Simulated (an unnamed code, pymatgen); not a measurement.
# From a powder pattern to the unit cell

The list is the powder pattern of one crystalline phase, taken with Co Kα (mean) X-rays, λ = 1.79026 Å. It contains Cs, Sr and Si.

The pattern is calculated, not measured: kinematic powder X-ray diffraction, neutral independent atoms without anomalous dispersion, Lorentz-polarisation factor of an unpolarised beam without monochromator (pymatgen; no thermal factor). Listed are the 25 strongest lines between 0° and 85°.

2θ in degrees (relative intensity): 13.186 (26), 26.550 (34), 29.409 (5.4), 30.580 (5.4), 33.431 (100), 40.032 (6.5), 40.295 (5.1), 40.934 (13), 43.794 (26), 45.935 (5.1), 51.417 (18), 51.948 (22), 52.591 (4.0), 54.678 (3.7), 60.822 (3.8), 61.016 (6.0), 63.661 (8.8), 63.954 (5.2), 70.232 (9.2), 70.772 (3.3), 72.542 (6.7), 73.845 (21), 78.089 (3.1), 78.357 (7.0), 78.513 (4.2)

Find the lattice, the cell and the symmetry.

The lines index on tetragonal axes, where 1/d² = (h² + k²)/a² + l²/c². Least squares over the listed lines gives 1/a² = 0.043395 and 1/c² = 0.004113 Å⁻².

```
2θ (°)  1/d² obs     hkl  1/d² calc
13.186   0.01645     002    0.01645
26.550   0.06581     004    0.06581
29.409   0.08041     103    0.08041
30.580   0.08679     110    0.08679
33.431   0.10324     112    0.10324
40.032   0.14622     105    0.14622
40.295   0.14806     006    0.14807
40.934   0.15259     114    0.15260
43.794   0.17358     200    0.17358
45.935   0.19003     202    0.19003
51.417   0.23485     116    0.23486
51.948   0.23939     204    0.23939
52.591   0.24493     107    0.24493
54.678   0.26323     008    0.26323
60.822   0.31979     215    0.31980
61.016   0.32164     206    0.32164
63.661   0.34715     220    0.34716
63.954   0.35002     118    0.35002
70.232   0.41297     224    0.41296
70.772   0.41851     217    0.41851
72.542   0.43681     208    0.43681
73.845   0.45039     312    0.45040
78.089   0.49523     226    0.49522
78.357   0.49808  1 1 10    0.49808
78.513   0.49975     314    0.49975
```

Cell: a = 4.8005 Å, c = 15.5928 Å; volume 359.3 Å³.

All indices obey h+k+l=2n, so the lattice is body-centred (I). The space group sets no further condition on zones or rows. Absences alone leave I4, I-4, I4/m, I422, I4mm, I-4m2, I-42m and I4/mmm; intensities must choose among them.

The lines alone don't give the cell's content. In the model, 2 formula units of Cs2SrSi2 fill the cell, 35.9 Å³ a site, density 3.79 g/cm³.

The structure behind the pattern is Cs2SrSi2 in I4/mmm (no. 139):

| site | atom | x | y | z |
| --- | --- | --- | --- | --- |
| 4d | Cs | 1/2 | 0 | 1/4 |
| 2a | Sr | 0 | 0 | 0 |
| 4e | Si | 1/2 | 1/2 | 0.0720 |

The structure is made up (other elements in a known structure type) and was relaxed with DFT (PBEsol) in that symmetry; it need not be stable.

Wall times of the underlying runs (Cs2SrSi2), all on 4 threads of Intel Xeon Platinum 8488C (Sapphire Rapids), shared host:

| program | run | level | atoms | k-mesh | cutoff | wall time |
| --- | --- | --- | --- | --- | --- | --- |
| pymatgen | X-ray powder pattern | – | – | – | – | 1.1 s |
| unnamed code | cell relaxation | PBEsol | 5 | 7×7×7 | 420 eV | 26 s |

[Logs are printed without paths, hosts, clocks, repeated set-up lines and the standing remarks that a program may print on its own settings, such as how far it seeks lower states.]

[A formula made up here can match a known compound.]
